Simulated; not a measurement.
```cif
data_al
_symmetry_space_group_name_H-M 'P 1'
_symmetry_Int_Tables_number 1
_cell_length_a 14.8800
_cell_length_b 14.8800
_cell_length_c 3.9398
_cell_angle_alpha 90.000
_cell_angle_beta 90.000
_cell_angle_gamma 90.000
_cell_volume 872.33
loop_
_atom_site_label
_atom_site_type_symbol
_atom_site_fract_x
_atom_site_fract_y
_atom_site_fract_z
_atom_site_occupancy
Al1 Al 0.23671 0.23671 0.00000 1
Al2 Al 0.22703 0.50000 0.00000 1
Al3 Al 0.23671 0.76329 0.00000 1
Al4 Al 0.36649 0.36649 0.00000 1
Al5 Al 0.36649 0.63351 0.00000 1
Al6 Al 0.50000 0.22703 0.00000 1
Al7 Al 0.50000 0.50000 0.00000 1
Al8 Al 0.50000 0.77297 0.00000 1
Al9 Al 0.63351 0.36649 0.00000 1
Al10 Al 0.63351 0.63351 0.00000 1
Al11 Al 0.76329 0.23671 0.00000 1
Al12 Al 0.77297 0.50000 0.00000 1
Al13 Al 0.76329 0.76329 0.00000 1
Al14 Al 0.22726 0.36543 0.50000 1
Al15 Al 0.22726 0.63457 0.50000 1
Al16 Al 0.36543 0.22726 0.50000 1
Al17 Al 0.36443 0.50000 0.50000 1
Al18 Al 0.36543 0.77274 0.50000 1
Al19 Al 0.50000 0.36443 0.50000 1
Al20 Al 0.50000 0.63557 0.50000 1
Al21 Al 0.63457 0.22726 0.50000 1
Al22 Al 0.63557 0.50000 0.50000 1
Al23 Al 0.63457 0.77274 0.50000 1
Al24 Al 0.77274 0.36543 0.50000 1
Al25 Al 0.77274 0.63457 0.50000 1
_calc_subject 'Al wire along [100], 25 atoms a period: bands along the axis'
_calc_method 'DFT PBE, plane waves, PAW; relaxation of a wire's period; PAW set soft_1 (and 1 further level or step)'
_calc_program 'unnamed code'
_calc_settings_of_one_run 'cutoff 420 eV, 1×1×20 k-mesh, Fermi-Dirac occupations, smearing width 0.05 eV, PAW set soft 1'
_calc_cost '2 runs, 6.6 s in all on 1 × NVIDIA GB200 with 16 threads of Arm Neoverse V2, shared host (the runs of this entry)'
_calc_notes 'Values taken over the cell’s volume include its vacuum. The program’s warnings: band table not solved further.'
_calc_cell_length_pbe '3.940 Å'
_calc_ballistic_conductance_by_band_crossings_a_lower_bound_pbe '19 G₀'
```

```cif
data_w
_symmetry_space_group_name_H-M 'P 1'
_symmetry_Int_Tables_number 1
_cell_length_a 20.2490
_cell_length_b 22.3300
_cell_length_c 2.7082
_cell_angle_alpha 90.000
_cell_angle_beta 90.000
_cell_angle_gamma 90.000
_cell_volume 1224.55
loop_
_atom_site_label
_atom_site_type_symbol
_atom_site_fract_x
_atom_site_fract_y
_atom_site_fract_z
_atom_site_occupancy
W1 W 0.17494 0.32988 0.96903 1
W2 W 0.17494 0.67012 0.03097 1
W3 W 0.27643 0.50000 0.00000 1
W4 W 0.38820 0.67544 0.99990 1
W5 W 0.50000 0.50000 0.00000 1
W6 W 0.50000 0.84022 0.96852 1
W7 W 0.61180 0.67544 0.99990 1
W8 W 0.16827 0.44334 0.31139 1
W9 W 0.28004 0.26796 0.31133 1
W10 W 0.27804 0.61612 0.33918 1
W11 W 0.38953 0.44222 0.33672 1
W12 W 0.38832 0.78865 0.31102 1
W13 W 0.50000 0.26773 0.33950 1
W14 W 0.50000 0.61558 0.33671 1
W15 W 0.61047 0.44222 0.33672 1
W16 W 0.61168 0.78865 0.31102 1
W17 W 0.71996 0.26796 0.31133 1
W18 W 0.72196 0.61612 0.33918 1
W19 W 0.83173 0.44334 0.31139 1
W20 W 0.16827 0.55666 0.68861 1
W21 W 0.27804 0.38388 0.66082 1
W22 W 0.28004 0.73204 0.68867 1
W23 W 0.38832 0.21135 0.68898 1
W24 W 0.38953 0.55778 0.66328 1
W25 W 0.50000 0.38442 0.66329 1
W26 W 0.50000 0.73227 0.66050 1
W27 W 0.61168 0.21135 0.68898 1
W28 W 0.61047 0.55778 0.66328 1
W29 W 0.72196 0.38388 0.66082 1
W30 W 0.71996 0.73204 0.68867 1
W31 W 0.83173 0.55666 0.68861 1
W32 W 0.38820 0.32456 0.00010 1
W33 W 0.50000 0.15978 0.03148 1
W34 W 0.61180 0.32456 0.00010 1
W35 W 0.72357 0.50000 0.00000 1
W36 W 0.82506 0.32988 0.96903 1
W37 W 0.82506 0.67012 0.03097 1
_calc_subject 'The perfect W wire along [111], 37 atoms a period'
_calc_method 'DFT PBE, plane waves, PAW; relaxation of a wire's period; PAW set soft_1 (and 1 further level or step)'
_calc_program 'unnamed code'
_calc_settings_of_one_run 'cutoff 420 eV, 1×1×30 k-mesh, Fermi-Dirac occupations, smearing width 0.05 eV, PAW set soft 1'
_calc_cost '2 runs, 27 s in all on 1 × NVIDIA GB200 with 16 threads of Arm Neoverse V2, shared host (the runs of this entry)'
_calc_notes 'Values taken over the cell’s volume include its vacuum. The program’s warnings: band table not solved further. Spin-orbit coupling is left out. Spin-orbit coupling is left out, which matters for the bands of heavy atoms.'
_calc_cell_length_pbe '2.708 Å'
_calc_ballistic_conductance_by_band_crossings_a_lower_bound_pbe '30 G₀'
```

**Nb wire along [100], 45 atoms a period: bands along the axis**

The cell holds 45 atoms: 45 Nb. Its edges and angles: a = 23.350 Å, b = 23.350 Å, c = 3.278 Å, α = 90.0°, β = 90.0°, γ = 90.0°. Vacuum lies along a and b. The structure's axis is c.

* method: DFT PBE, plane waves, PAW; relaxation of a wire's period; PAW set soft_1 (and 1 further level or step)
* program: unnamed code
* settings of one run: cutoff 420 eV, 1×1×25 k-mesh, Fermi-Dirac occupations, smearing width 0.05 eV, PAW set soft 1
* cost: 2 runs, 50 s in all on 1 × NVIDIA GB200 with 16 threads of Arm Neoverse V2, shared host (the runs of this entry)
* notes: Values taken over the cell’s volume include its vacuum. The program’s warnings: band table not solved further.
* cell length, PBE: 3.278 Å
* ballistic conductance by band crossings, a lower bound, PBE: 40 G₀

Under PBE the cell's length is 3.28 Å, and the bands cross the Fermi level 40 times between Γ and Z, which gives a perfect wire at least 40 G₀ (opposite crossings within one step of the path cancel in such a count). No spin was allowed, though thin wires with open d shells can turn magnetic.

```cif
data_ir
_symmetry_space_group_name_H-M 'P 1'
_symmetry_Int_Tables_number 1
_cell_length_a 18.4100
_cell_length_b 20.4830
_cell_length_c 2.6951
_cell_angle_alpha 90.000
_cell_angle_beta 90.000
_cell_angle_gamma 90.000
_cell_volume 1016.29
loop_
_atom_site_label
_atom_site_type_symbol
_atom_site_fract_x
_atom_site_fract_y
_atom_site_fract_z
_atom_site_occupancy
Ir1 Ir 0.28871 0.36886 0.00000 1
Ir2 Ir 0.28930 0.23597 0.00000 1
Ir3 Ir 0.28970 0.49999 0.00000 1
Ir4 Ir 0.50000 0.36697 0.00000 1
Ir5 Ir 0.50000 0.22835 0.00000 1
Ir6 Ir 0.50000 0.49999 0.00000 1
Ir7 Ir 0.71129 0.36886 0.00000 1
Ir8 Ir 0.71070 0.23597 0.00000 1
Ir9 Ir 0.71030 0.49999 0.00000 1
Ir10 Ir 0.19057 0.30155 0.50000 1
Ir11 Ir 0.18795 0.43483 0.50000 1
Ir12 Ir 0.18795 0.56515 0.50000 1
Ir13 Ir 0.19057 0.69843 0.50000 1
Ir14 Ir 0.39125 0.17380 0.50000 1
Ir15 Ir 0.39570 0.30123 0.50000 1
Ir16 Ir 0.39461 0.43262 0.50000 1
Ir17 Ir 0.39461 0.56736 0.50000 1
Ir18 Ir 0.39570 0.69875 0.50000 1
Ir19 Ir 0.39125 0.82618 0.50000 1
Ir20 Ir 0.60875 0.17380 0.50000 1
Ir21 Ir 0.60430 0.30123 0.50000 1
Ir22 Ir 0.60539 0.43262 0.50000 1
Ir23 Ir 0.60539 0.56736 0.50000 1
Ir24 Ir 0.60430 0.69875 0.50000 1
Ir25 Ir 0.60875 0.82618 0.50000 1
Ir26 Ir 0.80943 0.30155 0.50000 1
Ir27 Ir 0.81205 0.43483 0.50000 1
Ir28 Ir 0.81205 0.56515 0.50000 1
Ir29 Ir 0.80943 0.69843 0.50000 1
Ir30 Ir 0.28871 0.63112 0.00000 1
Ir31 Ir 0.28930 0.76401 0.00000 1
Ir32 Ir 0.50000 0.63301 0.00000 1
Ir33 Ir 0.50000 0.77163 0.00000 1
Ir34 Ir 0.71129 0.63112 0.00000 1
Ir35 Ir 0.71070 0.76401 0.00000 1
_calc_subject 'Ir wire along [110], 35 atoms a period: bands along the axis'
_calc_method 'DFT PBE, plane waves, PAW; relaxation of a wire's period; PAW set soft_1 (and 1 further level or step)'
_calc_program 'unnamed code'
_calc_settings_of_one_run 'cutoff 420 eV, 1×1×30 k-mesh, Fermi-Dirac occupations, smearing width 0.05 eV, PAW set soft 1'
_calc_cost '2 runs, 31 s in all on 1 × NVIDIA GB200 with 16 threads of Arm Neoverse V2, shared host (the runs of this entry)'
_calc_notes 'Values taken over the cell’s volume include its vacuum. The program’s warnings: band table not solved further. Spin-orbit coupling is left out. Spin-orbit coupling is left out, which matters for the bands of heavy atoms.'
_calc_cell_length_pbe '2.695 Å'
_calc_ballistic_conductance_by_band_crossings_a_lower_bound_pbe '31 G₀'
```

```cif
data_ta
_symmetry_space_group_name_H-M 'P 1'
_symmetry_Int_Tables_number 1
_cell_length_a 20.0800
_cell_length_b 20.0800
_cell_length_c 3.2147
_cell_angle_alpha 90.000
_cell_angle_beta 90.000
_cell_angle_gamma 90.000
_cell_volume 1296.21
loop_
_atom_site_label
_atom_site_type_symbol
_atom_site_fract_x
_atom_site_fract_y
_atom_site_fract_z
_atom_site_occupancy
Ta1 Ta 0.18169 0.50000 0.00000 1
Ta2 Ta 0.33571 0.33571 0.00000 1
Ta3 Ta 0.33542 0.50000 0.00000 1
Ta4 Ta 0.33571 0.66429 0.00000 1
Ta5 Ta 0.50000 0.18169 0.00000 1
Ta6 Ta 0.50000 0.33542 0.00000 1
Ta7 Ta 0.50000 0.50000 0.00000 1
Ta8 Ta 0.50000 0.66458 0.00000 1
Ta9 Ta 0.50000 0.81831 0.00000 1
Ta10 Ta 0.66429 0.33571 0.00000 1
Ta11 Ta 0.66458 0.50000 0.00000 1
Ta12 Ta 0.66429 0.66429 0.00000 1
Ta13 Ta 0.81831 0.50000 0.00000 1
Ta14 Ta 0.25337 0.41903 0.50000 1
Ta15 Ta 0.25337 0.58097 0.50000 1
Ta16 Ta 0.41903 0.25337 0.50000 1
Ta17 Ta 0.41604 0.41604 0.50000 1
Ta18 Ta 0.41604 0.58396 0.50000 1
Ta19 Ta 0.41903 0.74663 0.50000 1
Ta20 Ta 0.58097 0.25337 0.50000 1
Ta21 Ta 0.58396 0.41604 0.50000 1
Ta22 Ta 0.58396 0.58396 0.50000 1
Ta23 Ta 0.58097 0.74663 0.50000 1
Ta24 Ta 0.74663 0.41903 0.50000 1
Ta25 Ta 0.74663 0.58097 0.50000 1
_calc_subject 'Ta wire along [100], 25 atoms a period: bands along the axis'
_calc_method 'DFT PBE, plane waves, PAW; relaxation of a wire's period; PAW set soft_1 (and 1 further level or step)'
_calc_program 'unnamed code'
_calc_settings_of_one_run 'cutoff 420 eV, 1×1×25 k-mesh, Fermi-Dirac occupations, smearing width 0.05 eV, PAW set soft 1'
_calc_cost '2 runs, 15 s in all on 1 × NVIDIA GB200 with 16 threads of Arm Neoverse V2, shared host (the runs of this entry)'
_calc_notes 'Values taken over the cell’s volume include its vacuum. The program’s warnings: band table not solved further. Spin-orbit coupling is left out. Spin-orbit coupling is left out, which matters for the bands of heavy atoms.'
_calc_cell_length_pbe '3.215 Å'
_calc_ballistic_conductance_by_band_crossings_a_lower_bound_pbe '26 G₀'
```

```cif
data_nb
_symmetry_space_group_name_H-M 'P 1'
_symmetry_Int_Tables_number 1
_cell_length_a 20.8430
_cell_length_b 23.0160
_cell_length_c 2.7370
_cell_angle_alpha 90.000
_cell_angle_beta 90.000
_cell_angle_gamma 90.000
_cell_volume 1313.00
loop_
_atom_site_label
_atom_site_type_symbol
_atom_site_fract_x
_atom_site_fract_y
_atom_site_fract_z
_atom_site_occupancy
Nb1 Nb 0.16758 0.32629 0.02699 1
Nb2 Nb 0.16758 0.67371 0.97301 1
Nb3 Nb 0.27234 0.50000 0.00000 1
Nb4 Nb 0.38628 0.67831 0.99993 1
Nb5 Nb 0.50000 0.50000 0.00000 1
Nb6 Nb 0.50000 0.84752 0.02758 1
Nb7 Nb 0.61372 0.67831 0.99993 1
Nb8 Nb 0.16109 0.44051 0.35920 1
Nb9 Nb 0.27379 0.26427 0.35884 1
Nb10 Nb 0.27375 0.61816 0.31232 1
Nb11 Nb 0.38638 0.44069 0.33629 1
Nb12 Nb 0.38755 0.79522 0.35922 1
Nb13 Nb 0.50000 0.26356 0.31229 1
Nb14 Nb 0.50000 0.61869 0.33589 1
Nb15 Nb 0.61362 0.44069 0.33629 1
Nb16 Nb 0.61245 0.79522 0.35922 1
Nb17 Nb 0.72621 0.26427 0.35884 1
Nb18 Nb 0.72625 0.61816 0.31232 1
Nb19 Nb 0.83891 0.44051 0.35920 1
Nb20 Nb 0.16109 0.55949 0.64080 1
Nb21 Nb 0.27375 0.38184 0.68768 1
Nb22 Nb 0.27379 0.73573 0.64116 1
Nb23 Nb 0.38755 0.20478 0.64078 1
Nb24 Nb 0.38638 0.55931 0.66371 1
Nb25 Nb 0.50000 0.38131 0.66411 1
Nb26 Nb 0.50000 0.73644 0.68771 1
Nb27 Nb 0.61245 0.20478 0.64078 1
Nb28 Nb 0.61362 0.55931 0.66371 1
Nb29 Nb 0.72625 0.38184 0.68768 1
Nb30 Nb 0.72621 0.73573 0.64116 1
Nb31 Nb 0.83891 0.55949 0.64080 1
Nb32 Nb 0.38628 0.32169 0.00007 1
Nb33 Nb 0.50000 0.15248 0.97242 1
Nb34 Nb 0.61372 0.32169 0.00007 1
Nb35 Nb 0.72766 0.50000 0.00000 1
Nb36 Nb 0.83242 0.32629 0.02699 1
Nb37 Nb 0.83242 0.67371 0.97301 1
_calc_subject 'Nb wire along [111], 37 atoms a period: bands along the axis'
_calc_method 'DFT PBE, plane waves, PAW; relaxation of a wire's period; PAW set soft_1 (and 1 further level or step)'
_calc_program 'unnamed code'
_calc_settings_of_one_run 'cutoff 420 eV, 1×1×28 k-mesh, Fermi-Dirac occupations, smearing width 0.05 eV, PAW set soft 1'
_calc_cost '2 runs, 30 s in all on 1 × NVIDIA GB200 with 16 threads of Arm Neoverse V2, shared host (the runs of this entry)'
_calc_notes 'Values taken over the cell’s volume include its vacuum. The program’s warnings: band table not solved further.'
_calc_cell_length_pbe '2.737 Å'
_calc_ballistic_conductance_by_band_crossings_a_lower_bound_pbe '32 G₀'
```

**Pt wire along [100], 45 atoms a period: bands along the axis**

The cell holds 45 atoms: 45 Pt. Cell: a = 18.710 Å, b = 18.710 Å, c = 3.778 Å, α = 90.0°, β = 90.0°, γ = 90.0°. Vacuum lies along a and b. The structure's axis is c.

| Quantity | Value |
| --- | --- |
| method | DFT PBE, plane waves, PAW; relaxation of a wire's period; PAW set soft_1 (and 1 further level or step) |
| program | unnamed code |
| settings of one run | cutoff 420 eV, 1×1×21 k-mesh, Fermi-Dirac occupations, smearing width 0.05 eV, PAW set soft 1 |
| cost | 2 runs, 66 s in all on 1 × NVIDIA GB200 with 16 threads of Arm Neoverse V2, shared host (the runs of this entry) |
| notes | Values taken over the cell’s volume include its vacuum. The program’s warnings: band table not solved further. Spin-orbit coupling is left out. Spin-orbit coupling is left out, which matters for the bands of heavy atoms. |
| cell length, PBE | 3.778 Å |
| ballistic conductance by band crossings, a lower bound, PBE | 18 G₀ |

Under PBE the cell's length is 3.78 Å, and the bands cross the Fermi level 18 times between Γ and Z, which gives a perfect wire at least 18 G₀ (opposite crossings within one step of the path cancel in such a count). No spin was allowed, though thin wires with open d shells can turn magnetic.

```cif
data_w
_symmetry_space_group_name_H-M 'P 1'
_symmetry_Int_Tables_number 1
_cell_length_a 19.4800
_cell_length_b 19.4800
_cell_length_c 3.1334
_cell_angle_alpha 90.000
_cell_angle_beta 90.000
_cell_angle_gamma 90.000
_cell_volume 1189.04
loop_
_atom_site_label
_atom_site_type_symbol
_atom_site_fract_x
_atom_site_fract_y
_atom_site_fract_z
_atom_site_occupancy
W1 W 0.18294 0.33698 0.00000 1
W2 W 0.17956 0.50000 0.00000 1
W3 W 0.18294 0.66302 0.00000 1
W4 W 0.33698 0.18294 0.00000 1
W5 W 0.33722 0.33722 0.00000 1
W6 W 0.33827 0.50000 0.00000 1
W7 W 0.33722 0.66278 0.00000 1
W8 W 0.33698 0.81706 0.00000 1
W9 W 0.50000 0.17956 0.00000 1
W10 W 0.50000 0.33827 0.00000 1
W11 W 0.50000 0.50000 0.00000 1
W12 W 0.50000 0.66173 0.00000 1
W13 W 0.50000 0.82044 0.00000 1
W14 W 0.66302 0.18294 0.00000 1
W15 W 0.66278 0.33722 0.00000 1
W16 W 0.66173 0.50000 0.00000 1
W17 W 0.66278 0.66278 0.00000 1
W18 W 0.66302 0.81706 0.00000 1
W19 W 0.81706 0.33698 0.00000 1
W20 W 0.82044 0.50000 0.00000 1
W21 W 0.81706 0.66302 0.00000 1
W22 W 0.25733 0.25733 0.50000 1
W23 W 0.25349 0.41926 0.50000 1
W24 W 0.25349 0.58074 0.50000 1
W25 W 0.25733 0.74267 0.50000 1
W26 W 0.41926 0.25349 0.50000 1
W27 W 0.41836 0.41836 0.50000 1
W28 W 0.41836 0.58164 0.50000 1
W29 W 0.41926 0.74651 0.50000 1
W30 W 0.58074 0.25349 0.50000 1
W31 W 0.58164 0.41836 0.50000 1
W32 W 0.58164 0.58164 0.50000 1
W33 W 0.58074 0.74651 0.50000 1
W34 W 0.74267 0.25733 0.50000 1
W35 W 0.74651 0.41926 0.50000 1
W36 W 0.74651 0.58074 0.50000 1
W37 W 0.74267 0.74267 0.50000 1
_calc_subject 'The perfect W wire along [100], 37 atoms a period'
_calc_method 'DFT PBE, plane waves, PAW; relaxation of a wire's period; PAW set soft_1 (and 1 further level or step)'
_calc_program 'unnamed code'
_calc_settings_of_one_run 'cutoff 420 eV, 1×1×26 k-mesh, Fermi-Dirac occupations, smearing width 0.05 eV, PAW set soft 1'
_calc_cost '2 runs, 41 s in all on 1 × NVIDIA GB200 with 16 threads of Arm Neoverse V2, shared host (the runs of this entry)'
_calc_notes 'Values taken over the cell’s volume include its vacuum. The program’s warnings: band table not solved further. Spin-orbit coupling is left out. Spin-orbit coupling is left out, which matters for the bands of heavy atoms.'
_calc_cell_length_pbe '3.133 Å'
_calc_ballistic_conductance_by_band_crossings_a_lower_bound_pbe '19 G₀'
```

## Cu wire along [100], 45 atoms a period: bands along the axis

The cell holds 45 atoms: 45 Cu. Its edges and angles: a = 17.690 Å, b = 17.690 Å, c = 3.440 Å, α = 90.0°, β = 90.0°, γ = 90.0°. Vacuum lies along a and b. The structure's axis is c.

| Item | Value |
| --- | --- |
| method | DFT PBE, plane waves, PAW; relaxation of a wire's period; PAW set soft_1 (and 1 further level or step) |
| program | unnamed code |
| settings of one run | cutoff 420 eV, 1×1×23 k-mesh, Fermi-Dirac occupations, smearing width 0.05 eV, PAW set soft 1 |
| cost | 2 runs, 50 s in all on 1 × NVIDIA GB200 with 16 threads of Arm Neoverse V2, shared host (the runs of this entry) |
| notes | Values taken over the cell’s volume include its vacuum. The program’s warnings: band table not solved further. |
| cell length, PBE | 3.440 Å |
| ballistic conductance by band crossings, a lower bound, PBE | 14 G₀ |

Under PBE the cell's length is 3.44 Å, and the bands cross the Fermi level 14 times between Γ and Z, which gives a perfect wire at least 14 G₀ (opposite crossings within one step of the path cancel in such a count).

```cif
data_cu
_symmetry_space_group_name_H-M 'P 1'
_symmetry_Int_Tables_number 1
_cell_length_a 21.3200
_cell_length_b 19.6340
_cell_length_c 2.5216
_cell_angle_alpha 90.000
_cell_angle_beta 90.000
_cell_angle_gamma 90.000
_cell_volume 1055.52
loop_
_atom_site_label
_atom_site_type_symbol
_atom_site_fract_x
_atom_site_fract_y
_atom_site_fract_z
_atom_site_occupancy
Cu1 Cu 0.16225 0.50000 0.00000 1
Cu2 Cu 0.32760 0.37171 0.00000 1
Cu3 Cu 0.32855 0.23935 0.00000 1
Cu4 Cu 0.32684 0.50000 0.00000 1
Cu5 Cu 0.50000 0.37050 0.00000 1
Cu6 Cu 0.50000 0.23858 0.00000 1
Cu7 Cu 0.50000 0.50000 0.00000 1
Cu8 Cu 0.67240 0.37171 0.00000 1
Cu9 Cu 0.67145 0.23935 0.00000 1
Cu10 Cu 0.67316 0.50000 0.00000 1
Cu11 Cu 0.83775 0.50000 0.00000 1
Cu12 Cu 0.24783 0.30556 0.50000 1
Cu13 Cu 0.24004 0.43286 0.50000 1
Cu14 Cu 0.24004 0.56714 0.50000 1
Cu15 Cu 0.24783 0.69444 0.50000 1
Cu16 Cu 0.41397 0.18068 0.50000 1
Cu17 Cu 0.41439 0.30667 0.50000 1
Cu18 Cu 0.41366 0.43547 0.50000 1
Cu19 Cu 0.41366 0.56453 0.50000 1
Cu20 Cu 0.41439 0.69333 0.50000 1
Cu21 Cu 0.41397 0.81932 0.50000 1
Cu22 Cu 0.58603 0.18068 0.50000 1
Cu23 Cu 0.58561 0.30667 0.50000 1
Cu24 Cu 0.58634 0.43547 0.50000 1
Cu25 Cu 0.58634 0.56453 0.50000 1
Cu26 Cu 0.58561 0.69333 0.50000 1
Cu27 Cu 0.58603 0.81932 0.50000 1
Cu28 Cu 0.75217 0.30556 0.50000 1
Cu29 Cu 0.75996 0.43286 0.50000 1
Cu30 Cu 0.75996 0.56714 0.50000 1
Cu31 Cu 0.75217 0.69444 0.50000 1
Cu32 Cu 0.32760 0.62829 0.00000 1
Cu33 Cu 0.32855 0.76065 0.00000 1
Cu34 Cu 0.50000 0.62950 0.00000 1
Cu35 Cu 0.50000 0.76142 0.00000 1
Cu36 Cu 0.67240 0.62829 0.00000 1
Cu37 Cu 0.67145 0.76065 0.00000 1
_calc_subject 'Cu wire along [110], 37 atoms a period: bands along the axis'
_calc_method 'DFT PBE, plane waves, PAW; relaxation of a wire's period; PAW set soft_1 (and 1 further level or step)'
_calc_program 'unnamed code'
_calc_settings_of_one_run 'cutoff 420 eV, 1×1×32 k-mesh, Fermi-Dirac occupations, smearing width 0.05 eV, PAW set soft 1'
_calc_cost '2 runs, 37 s in all on 1 × NVIDIA GB200 with 16 threads of Arm Neoverse V2, shared host (the runs of this entry)'
_calc_notes 'Values taken over the cell’s volume include its vacuum. The program’s warnings: band table not solved further.'
_calc_cell_length_pbe '2.522 Å'
_calc_ballistic_conductance_by_band_crossings_a_lower_bound_pbe '24 G₀'
```

[Logs are printed without paths, hosts, clocks, repeated set-up lines and the standing remarks that a program may print on its own settings, such as how far it seeks lower states.]

[Hosts, paths, dates, database ids (printed as entryN), source tags and the programs' standing remarks are cut or masked in the printed files.]
